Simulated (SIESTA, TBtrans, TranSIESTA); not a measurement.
# Transport through 3 layers of LiF(001) between Ag(100) leads (relaxed at zero bias, lead layers held), part 2 of 3

A study of how the conductance of 3 layers of LiF(001) between Ag(100) leads (relaxed at zero bias, lead layers held) changes with the level of theory. The current runs along the third cell vector; the first and last atoms are layers of the leads.

SIESTA 5.4.2, TranSIESTA 5.4.2 and TBtrans 5.4.2; PBE, numerical atomic orbitals (DZP), PseudoDojo norm-conserving files converted to PSML; other levels are named step by step (the session's first sound run).

So far. Step 2 (Relaxation with the leads held): The path lists 3 of the run's 4 geometries; the energy of the last one is missing from the table. From the first geometry to the last the energy changes by -0.0195 eV. Step 3 (One principal layer of the lead): SIESTA lists orbital radii in bohr. The longest on the lead's atoms, 6.90 bohr, is 3.65 Å, so two such orbitals overlap up to 7.30 Å; the nearest atoms of layers two apart are 10.58 Å apart.

## Step 4: Self-consistent junction, 0 V

This step: PBE, numerical atomic orbitals (DZP), PseudoDojo norm-conserving files converted to PSML; open system by non-equilibrium Green functions (TranSIESTA 5.4.2).

System of this step: 3 layers of LiF(001) between Ag(100) leads as built, then relaxed. The cell holds 19 atoms: 13 Ag, 3 F and 3 Li. Its edges and angles: a = 2.934 Å, b = 2.934 Å, c = 34.400 Å, α = 90.0°, β = 90.0°, γ = 90.0°. Regions: left electrode layer, 4 atoms (4 Ag); scattering region, 11 atoms (5 Ag, 3 F and 3 Li); right electrode layer, 4 atoms (4 Ag). The structure's axis is c.

Now the junction itself. A periodic cycle gives a start, then the density is found from Green functions with open boundaries, summed on a complex contour that starts below the deepest valence shell.

Input file DEV.fdf:

```
SystemLabel DEV
NumberOfAtoms 19
NumberOfSpecies 3
%block ChemicalSpeciesLabel
  1 47 Ag
  2 9 F
  3 3 Li
%endblock ChemicalSpeciesLabel
LatticeConstant 1.0 Ang
%block LatticeVectors
  2.934493 0.000000 0.000000
  0.000000 2.934493 0.000000
  0.000000 0.000000 34.400000
%endblock LatticeVectors
AtomicCoordinatesFormat Ang
%block AtomicCoordinatesAndAtomicSpecies
  0.000000 0.000000 1.037500 1
  1.467247 1.467247 3.112500 1
  0.000000 0.000000 5.187500 1
  1.467247 1.467247 7.262500 1
  0.000000 0.000000 9.366077 1
  1.467247 1.467247 11.380428 1
  1.467247 1.467247 14.134349 2
  -0.000000 -0.000000 14.139501 3
  0.000000 0.000000 16.162183 2
  1.467247 1.467247 16.162270 3
  1.467247 1.467247 18.191586 2
  0.000000 0.000000 18.185636 3
  1.467247 1.467247 20.944705 1
  0.000000 0.000000 22.959922 1
  1.467247 1.467247 25.064441 1
  0.000000 0.000000 27.137500 1
  1.467247 1.467247 29.212500 1
  0.000000 0.000000 31.287500 1
  1.467247 1.467247 33.362500 1
%endblock AtomicCoordinatesAndAtomicSpecies
XC.Functional GGA
XC.Authors PBE
PAO.BasisSize DZP
PAO.EnergyShift 0.01 Ry
PAO.SplitNorm 0.15
Mesh.Cutoff 300 Ry
ElectronicTemperature 300 K
Spin non-polarized
MaxSCFIterations 200
SCF.MustConverge true
SCF.DM.Tolerance 0.002
SCF.H.Tolerance 0.03 eV
TS.SCF.DM.Tolerance 0.0001
TS.SCF.H.Tolerance 2.205e-04 Ry
SCF.Mixer.Method Pulay
SCF.Mixer.Weight 0.05
SCF.Mixer.History 10
WriteMullikenPop 1
PAO.Polarization.NonPerturbative true
%block kgrid.MonkhorstPack
  10 0 0 0.0
  0 10 0 0.0
  0 0 2 0.0
%endblock kgrid.MonkhorstPack
%block TS.Elecs
  Left
  Right
%endblock TS.Elecs
%block TS.Elec.Left
  HS ELEC.TSHS
  DM-init bulk
  chemical-potential Left
  semi-inf-direction -A3
  electrode-position 1
  bulk true
  Eta 0.0001 eV
  Out-of-core true
  tbt.Out-of-core false
%endblock TS.Elec.Left
%block TS.Elec.Right
  HS ELEC.TSHS
  DM-init bulk
  chemical-potential Right
  semi-inf-direction +A3
  electrode-position end -1
  bulk true
  Eta 0.0001 eV
  Out-of-core true
  tbt.Out-of-core false
%endblock TS.Elec.Right
%block TS.ChemPots
  Left
  Right
%endblock TS.ChemPots
%block TS.ChemPot.Left
  mu V/2
  contour.eq
    begin
      C-Left
      T-Left
    end
%endblock TS.ChemPot.Left
%block TS.Contour.C-Left
  part circle
  from -110.0 eV + V/2 to -10 kT + V/2
  points 40
  method g-legendre
%endblock TS.Contour.C-Left
%block TS.Contour.T-Left
  part tail
  from prev to inf
  points 10
  method g-fermi
%endblock TS.Contour.T-Left
%block TS.ChemPot.Right
  mu -V/2
  contour.eq
    begin
      C-Right
      T-Right
    end
%endblock TS.ChemPot.Right
%block TS.Contour.C-Right
  part circle
  from -110.0 eV - V/2 to -10 kT - V/2
  points 40
  method g-legendre
%endblock TS.Contour.C-Right
%block TS.Contour.T-Right
  part tail
  from prev to inf
  points 10
  method g-fermi
%endblock TS.Contour.T-Right
TS.Elecs.Neglect.Principal true
TS.Contours.Eq.Pole 2.5 eV
%block TS.Contours.nEq
  neq
%endblock TS.Contours.nEq
%block TS.Contour.nEq.neq
  part line
  from -|V|/2 - 5 kT to |V|/2 + 5 kT
  delta 0.02 eV
  method mid-rule
%endblock TS.Contour.nEq.neq
Diag.ParallelOverK true
SaveElectrostaticPotential true
DM.UseSaveDM true
SolutionMethod transiesta
TS.Voltage 0 eV
TS.SCF.dQ.Converge false
TS.Contours.nEq.Eta 0.005 eV
```

Launch:

```bash
$ OMP_NUM_THREADS=1 mpirun -n 4 siesta DEV.fdf > dzp.scf0.out
```

The log of the run:

```text
[set-up: chosen lines alone; mixer, timer, moment and ruler lines and repeats of a warning are left out throughout]
                           *  WELCOME TO SIESTA  *
reinit: Reading from file DEV.fdf
reinit: System Label: DEV
Semicore shell(s) with  8 electrons included in the valence for Ag
Semicore shell(s) with  2 electrons included in the valence for Li
# WARNING: This information might be incomplete!
siesta: System type = bulk
initatomlists: Number of atoms, orbitals, and projectors:     19   304   297
redata: Spin configuration                          = none
redata: Mesh Cutoff                                 =   300.0000 Ry
redata: Max. number of SCF Iter                     =      200
Total number of electrons:   277.000000
siesta: k-grid: Number of k-points = 116
Electrode: Left has very few k-points in the semi-infinite direction, at least 20 is recommended.
ts: Voltage                                         =    0.0000 Volts
ts: Electronic temperature                          =  300.000000 K
ts: Solution method                                 =    BTD
ts:           >> Electrodes <<
ts: >> Left
ts:   Semi-infinite direction for electrode         = negative wrt. E3
ts:   Chemical shift                                =    0.000000 eV
ts:   Electronic temperature                        =  300.000000 K
ts:   Bulk H, S in electrode region                 =    T
ts: >> Right
ts:   Semi-infinite direction for electrode         = positive wrt. E3
ts:   Chemical shift                                =    0.000000 eV
ts:   Electronic temperature                        =  300.000000 K
ts:   Bulk H, S in electrode region                 =    T
ts:            >> Residual contour <<
ts:    Number of poles                              =   16
ts:          >> Equilibrium contour <<
 Left principal cell is perfect!
 Right principal cell is perfect!
Attempting to read DM, EDM from TSDE file... Failed...
Attempting to read DM from file... Failed...
transiesta: Initialization run using siesta
InitMesh: MESH = 32 x 32 x 360 = 368640
InitMesh: Mesh cutoff (required, used) =   300.000   302.684 Ry
[...]
iscf     Eharris(eV)        E_KS(eV)     FreeEng(eV)     dDmax    Ef(eV) dHmax(eV)
   scf:    1   -56303.743874   -57060.926636   -57060.940925  1.464196 -0.932205283.176353
   scf:    2   -42801.251378   -53057.083917   -53057.102216  2.421981  5.398083985.602746
   scf:    3   -57266.720847   -57386.890568   -57386.905328  2.621026 -1.034883 34.822810
   scf:    4   -57414.081926   -57402.897665   -57402.910447  0.169460 -1.057620 12.606267
   scf:    5   -57418.111439   -57411.137710   -57411.150710  0.129690 -1.263125 20.165915
[... further lines left out ...]
ts-scf:  198   -53321.190558   -59337.131343   -59337.131343 88.122147 -2.750128**********
ts-q:   103.935    75.651    -6.991    75.651    -5.210 -0.336E+02
ts-scf:  199   -53903.454248   -59671.757828   -59671.757828 92.723572 -2.750128**********
ts-q:    78.694    75.651    -5.720    75.651    -6.159 -0.585E+02
ts-scf:  200     9191.088882   -48424.913961   -48424.913961 96.756015 -2.750128**********
SCF_NOT_CONV: SCF did not converge in maximum number of steps (required).
[...]
Stopping Program from Node:    0
```

Run time: 19 min. Hardware: 4 MPI ranks of Arm Neoverse V2, shared host; peak memory 1 GiB.

No converged result was reached; the numbers in the log don't describe the system.

The cycle did not converge within its cap.

## Step 5: Self-consistent junction, 0 V, case periodic cell

This step: PBE, numerical atomic orbitals (DZP), PseudoDojo norm-conserving files converted to PSML; periodic run of the junction (SIESTA 5.4.2).

Changed here: periodic cell. A periodic run needs no contour and no self-energies in its cycle; at zero bias it agrees with the open one where the leads screen well.

DEV.fdf, as its differences from that of step 4:

```diff
@@ -46,6 +46,4 @@
 SCF.MustConverge true
-SCF.DM.Tolerance 0.002
-SCF.H.Tolerance 0.03 eV
-TS.SCF.DM.Tolerance 0.0001
-TS.SCF.H.Tolerance 2.205e-04 Ry
+SCF.DM.Tolerance 0.0001
+SCF.H.Tolerance 0.001 eV
 SCF.Mixer.Method Pulay
@@ -144,5 +142,3 @@
 DM.UseSaveDM true
-SolutionMethod transiesta
-TS.Voltage 0 eV
-TS.SCF.dQ.Converge false
-TS.Contours.nEq.Eta 0.005 eV
+SolutionMethod diagon
+TS.HS.Save true
```

Launch:

```bash
$ OMP_NUM_THREADS=1 mpirun -n 4 siesta DEV.fdf > periodic.scf0.out
```

The log of the run:

```text
[...]
initatomlists: Number of atoms, orbitals, and projectors:     19   304   297
siesta: k-grid: Number of k-points = 116
Attempting to read DM from file... Failed...
InitMesh: MESH = 32 x 32 x 360 = 368640
[...]
iscf     Eharris(eV)        E_KS(eV)     FreeEng(eV)     dDmax    Ef(eV) dHmax(eV)
[...]
scf:   23   -57431.450991   -57431.450989   -57431.460900  0.000117 -3.164079  0.005455
   scf:   24   -57431.450991   -57431.450990   -57431.460900  0.000081 -3.164186  0.001253
   scf:   25   -57431.450991   -57431.450991   -57431.460900  0.000055 -3.164242  0.001112
   scf:   26   -57431.450991   -57431.450991   -57431.460901  0.000043 -3.164234  0.000945
[...]
SCF Convergence by DM+H criterion
max |DM_out - DM_in|         :     0.0000426603
max |H_out - H_in|      (eV) :     0.0009449164
SCF cycle converged after 26 iterations
siesta:         Total =  -57431.450991
siesta:         Fermi =      -3.164234
Job completed
```

The job ended after 89 s (4 MPI ranks; peak memory 1 GiB).

Counted from each run's Fermi level, the end layer's on-site energies lie 0.0078 eV from those of the bulk electrode, a small step on average.

## Step 6: Transmission at zero bias

This step: PBE, numerical atomic orbitals (DZP), PseudoDojo norm-conserving files converted to PSML; Hamiltonian of the periodic cell between leads' self-energies (TBtrans 5.4.2).

With the Hamiltonian fixed, the transmission follows on an energy grid along the real axis; no further self-consistency is needed.

Input file TBT.fdf:

```
TS.Voltage 0 eV
TBT.HS DEV.TSHS
%block TBT.k
  18 0 0 0.0
  0 18 0 0.0
  0 0 1 0.0
%endblock TBT.k
%block TBT.Contour.line
  from -0.62 eV to 0.62 eV
  delta 0.04 eV
  method mid-rule
%endblock TBT.Contour.line
TBT.T.Bulk true
TBT.DOS.Gf true
TBT.T.Eig 0
TBT.Elecs.Eta 0.0001 eV
%include DEV.fdf
```

Launch:

```bash
$ OMP_NUM_THREADS=1 mpirun -n 4 tbtrans TBT.fdf > periodic.tbt0.out
```

The log of the run:

```text
[set-up: chosen lines alone; mixer, timer, moment and ruler lines and repeats of a warning are left out throughout]
                           *  WELCOME TO TBtrans  *
reinit: Reading from file TBT.fdf
reinit: System Label: DEV
tbt: Number of transport k-points = 164
tbt: Electronic temperature (reference)             =  300.0000 K
tbt: No applied bias
tbt:           >> Electrodes <<
tbt: >> Left
tbt:   Chemical shift                               =    0.000000 eV
tbt:   Electronic temperature                       =  300.000000 K
tbt:   Electrode self-energy imaginary Eta          =  0.1000E-03 eV
tbt: >> Right
tbt:   Chemical shift                               =    0.000000 eV
tbt:   Electronic temperature                       =  300.000000 K
tbt:   Electrode self-energy imaginary Eta          =  0.1000E-03 eV
ts:              >> TBtrans contour <<
 Left principal cell is perfect!
 Right principal cell is perfect!
Region (11): [A]-device
  [ 5 -- 15 ]
  [ 1 -- 4 ]
  [ 16 -- 19 ]
  [ 12 -- 15 ]
Region (3): [TRI] device region
tbt: [memory] sum of electrode and sparse: 6.079 MB
tbt: Estimated file size of DEV.TBT.nc: 5.964 MB
[...]
Currents (ensure entire Fermi function window):
Left -> Right, V [V] / I [A]:  0.00000     V /  0.00000     A
Left -> Right, V [V] / P [W]:  0.00000     V /  0.00000     W
```

The job ended after 57 s (4 MPI ranks; peak memory 0.18 GiB).

This step gave:

| Property | Result |
| --- | --- |
| transmission at the Fermi level | 6.05e-5 |
| open channels of the lead | 0.9041 |
| conductance | 6.06e-5 G₀ |
| conductance per area | 5.45e10 S/m² |
| thermopower | 3.914 μV/K |

One spin. The transmission by energy, zero at the Fermi level:

energy (eV), transmission and a bar from the least value:
```
   -0.600    0.00009 ##############################
   -0.560    0.00009 #############################
   -0.520    0.00009 ############################
   -0.480    0.00009 ##########################
   -0.440    0.00008 #########################
   -0.400    0.00008 #######################
   -0.360    0.00008 #####################
   -0.320    0.00008 ###################
   -0.280    0.00007 #################
   -0.240    0.00007 ###############
   -0.200    0.00007 ##############
   -0.160    0.00007 ############
   -0.120    0.00007 ###########
   -0.080    0.00006 #########
   -0.040    0.00006 ########
    0.000    0.00006 #######
    0.040    0.00006 ######
    0.080    0.00006 #####
    0.120    0.00006 ####
    0.160    0.00006 ####
    0.200    0.00006 ###
    0.240    0.00006 ###
    0.280    0.00006 ###
    0.320    0.00006 ###
    0.360    0.00005 ##
    0.400    0.00005 
    0.440    0.00005 
    0.480    0.00005 
    0.520    0.00005 #
    0.560    0.00005 #
    0.600    0.00005 ##
```

At the mean Fermi level; k in fractions of b1, b2. Transmission by k, the first 40 of 164 rows:

```
      k1       k2    weight         t
 -0.4444        0  0.006173   2.89e-6
 -0.3889        0  0.006173   2.84e-5
 -0.3333        0  0.006173   4.96e-5
 -0.2778        0  0.006173   3.92e-5
 -0.2222        0  0.006173   2.79e-4
 -0.1667        0  0.006173   1.84e-4
 -0.1111        0  0.006173   3.82e-4
-0.05556        0  0.006173   6.95e-4
       0        0  0.003086   8.69e-4
     0.5        0  0.003086  4.37e-10
 -0.4444  0.05556  0.006173   3.54e-6
 -0.3889  0.05556  0.006173   2.08e-5
 -0.3333  0.05556  0.006173   3.98e-5
 -0.2778  0.05556  0.006173   3.42e-5
 -0.2222  0.05556  0.006173   1.69e-4
 -0.1667  0.05556  0.006173   1.58e-4
 -0.1111  0.05556  0.006173   3.22e-4
-0.05556  0.05556  0.006173   5.62e-4
       0  0.05556  0.006173   6.95e-4
 0.05556  0.05556  0.006173   5.62e-4
  0.1111  0.05556  0.006173   3.22e-4
  0.1667  0.05556  0.006173   1.58e-4
  0.2222  0.05556  0.006173   1.69e-4
  0.2778  0.05556  0.006173   3.42e-5
  0.3333  0.05556  0.006173   3.98e-5
  0.3889  0.05556  0.006173   2.08e-5
  0.4444  0.05556  0.006173   3.54e-6
     0.5  0.05556  0.006173  6.02e-10
 -0.4444   0.1111  0.006173   5.65e-6
 -0.3889   0.1111  0.006173   8.08e-6
 -0.3333   0.1111  0.006173   2.23e-5
 -0.2778   0.1111  0.006173   1.94e-5
 -0.2222   0.1111  0.006173   3.54e-5
 -0.1667   0.1111  0.006173   8.95e-5
 -0.1111   0.1111  0.006173   2.01e-4
-0.05556   0.1111  0.006173   3.22e-4
       0   0.1111  0.006173   3.82e-4
 0.05556   0.1111  0.006173   3.22e-4
  0.1111   0.1111  0.006173   2.01e-4
  0.1667   0.1111  0.006173   8.95e-5
```

Mulliken DOS an atom, one spin over height of the atomic layer and energy from the Fermi level.

log10 of the mean of each cell in states/eV; the least values stand at a floor. Values, 12 rows by 8 columns:
```
-0.8 -0.9 -1.9 -5.9 -1.8 -0.9 -1.0 -0.9
-0.8 -0.9 -1.9 -5.9 -1.9 -0.9 -1.0 -1.0
-0.7 -0.9 -1.8 -5.9 -1.9 -0.9 -1.0 -1.0
-0.5 -1.0 -1.8 -5.9 -1.9 -0.9 -1.0 -1.0
-0.4 -1.0 -1.8 -5.9 -1.9 -0.9 -1.0 -0.9
-0.3 -1.0 -1.8 -5.9 -1.9 -0.9 -1.0 -0.9
-0.2 -1.0 -1.8 -5.9 -1.9 -0.9 -0.9 -0.9
-0.1 -1.1 -1.8 -5.9 -1.9 -0.9 -0.9 -0.9
 0.0 -1.1 -1.8 -5.9 -1.9 -0.9 -0.9 -0.9
 0.0 -1.1 -1.8 -5.9 -2.0 -0.9 -0.8 -0.8
 0.1 -1.1 -1.8 -5.9 -2.0 -0.9 -0.8 -0.8
 0.1 -1.3 -1.8 -5.9 -2.0 -0.9 -0.9 -0.9
```
Columns: height of the atomic layer (Å) from 9.37 to 25.1 (not evenly spaced); rows upwards: energy from the Fermi level (eV) from -0.6 to 0.6.

One spin. Table of open channels of the lead by energy, zero at the Fermi level:

energy (eV), open channels of the lead and a bar from the least value:
```
   -0.600      0.818 
   -0.560      0.842 #####
   -0.480      0.867 ##########
   -0.440      0.867 ##########
   -0.360      0.892 ###############
   -0.320      0.892 ###############
   -0.240      0.904 #################
   -0.200      0.929 ######################
   -0.160      0.929 ######################
   -0.080      0.904 ##################
   -0.040      0.904 ##################
    0.000      0.904 ##################
    0.040      0.904 ##################
    0.080      0.929 ######################
    0.160      0.929 #######################
    0.200      0.929 #######################
    0.240      0.929 #######################
    0.320      0.953 ############################
    0.360      0.953 ############################
    0.440      0.953 ############################
    0.480      0.953 ############################
    0.560      0.966 ##############################
    0.600      0.966 ##############################
```

One spin; device region. The density of states, device by energy, zero at the Fermi level; read off at these points:

energy (eV), density of states, device (states/eV) and a bar from the least value:
```
   -0.600       1.77 ###########################
   -0.560       1.83 ############################
   -0.520       1.90 ##############################
   -0.480       1.83 ############################
   -0.440       1.74 ##########################
   -0.400       1.70 #########################
   -0.360       1.65 ########################
   -0.320       1.56 ######################
   -0.280       1.47 ###################
   -0.240       1.39 ##################
   -0.200       1.34 ################
   -0.160       1.29 ###############
   -0.120       1.22 ##############
   -0.080       1.15 ############
   -0.040       1.09 ##########
    0.000       1.03 #########
    0.040       0.98 ########
    0.080       0.95 #######
    0.120       0.92 ######
    0.160       0.88 #####
    0.200       0.84 ####
    0.240       0.81 ####
    0.280       0.79 ###
    0.320       0.76 ##
    0.360       0.73 ##
    0.400       0.69 #
    0.440       0.70 #
    0.480       0.68 
    0.520       0.67 
    0.560       0.67 
    0.600       0.68
```

The conductance is 6.1e-5 G0. The thermopower is positive, since T(E) falls through the Fermi level. The layers next to the electrodes carry up to 6.8 times the density of states of their neighbours, as a mean over the energy window, which a clean join to the bulk electrodes would not give, so these densities of states aren't the junction's own. In two junctions of this kind that were run again with their own Hamiltonian in the electrode layers, the excess vanished and the conductance moved by 4 and 5 % (one of them with a smaller broadening too); single k-points can move more. By hand: With G0 = 2e²/h = 77.48 µS, G = 6.1e-5 × 77.48 µS = 0.00470 µS, a resistance of 213 MΩ a cell. Mott's formula S = −(π²k²T/3e) d ln T/dE has the factor 7.33 µV/K × eV at 300 K; T(−0.05 eV) = 6.22e-5 and T(+0.05 eV) = 5.90e-5 give a slope of -0.528 per eV and S ≈ 3.87 µV/K, against 3.91 from the full integral. Per area that is a resistance of 18.3 Ω µm². The largest transmission lies at normal incidence, 8.7e-4.

## Step 7: Self-consistent junction, 0 V, case basis SZP, periodic cell

This step: PBE, numerical atomic orbitals (SZP), PseudoDojo norm-conserving files converted to PSML; periodic run of the junction (SIESTA 5.4.2).

Changed here: basis SZP, periodic cell. A smaller basis is cheaper as a rule and a larger one more complete; the conductance shows what that is worth. The electrode was run again at this level first.

DEV.fdf, as its differences from that of step 5:

```diff
@@ -38,3 +38,3 @@
 XC.Authors PBE
-PAO.BasisSize DZP
+PAO.BasisSize SZP
 PAO.EnergyShift 0.01 Ry
```

Launch:

```bash
$ OMP_NUM_THREADS=1 mpirun -n 4 siesta DEV.fdf > szp.scf0.out
```

The log of the run:

```text
[...]
initatomlists: Number of atoms, orbitals, and projectors:     19   211   297
siesta: k-grid: Number of k-points = 116
Attempting to read DM from file... Failed...
InitMesh: MESH = 32 x 32 x 360 = 368640
[...]
iscf     Eharris(eV)        E_KS(eV)     FreeEng(eV)     dDmax    Ef(eV) dHmax(eV)
[...]
scf:   22   -57427.501088   -57427.501084   -57427.510773  0.000020 -3.163423  0.003042
   scf:   23   -57427.501089   -57427.501087   -57427.510773  0.000020 -3.163558  0.002041
   scf:   24   -57427.501094   -57427.501090   -57427.510773  0.000023 -3.163711  0.001928
   scf:   25   -57427.501093   -57427.501092   -57427.510773  0.000011 -3.163741  0.000753
[...]
SCF Convergence by DM+H criterion
max |DM_out - DM_in|         :     0.0000106551
max |H_out - H_in|      (eV) :     0.0007532522
SCF cycle converged after 25 iterations
siesta:         Total =  -57427.501092
siesta:         Fermi =      -3.163741
Job completed
```

It took 43 s on 4 MPI ranks; peak memory 0.91 GiB.

Counted from each run's Fermi level, the end layer's on-site energies lie 1.9e-4 eV from those of the bulk electrode, a small step on average.

(Continued in part 3 of 3.)

[Logs are printed without paths, hosts, clocks, repeated set-up lines and the standing remarks that a program may print on its own settings, such as how far it seeks lower states.]

[Hosts, paths, dates, database ids (printed as entryN), source tags and the programs' standing remarks are cut or masked in the printed files.]

[The hand estimate by Mott's formula is printed only where it lies within 25 % of the full integral.]
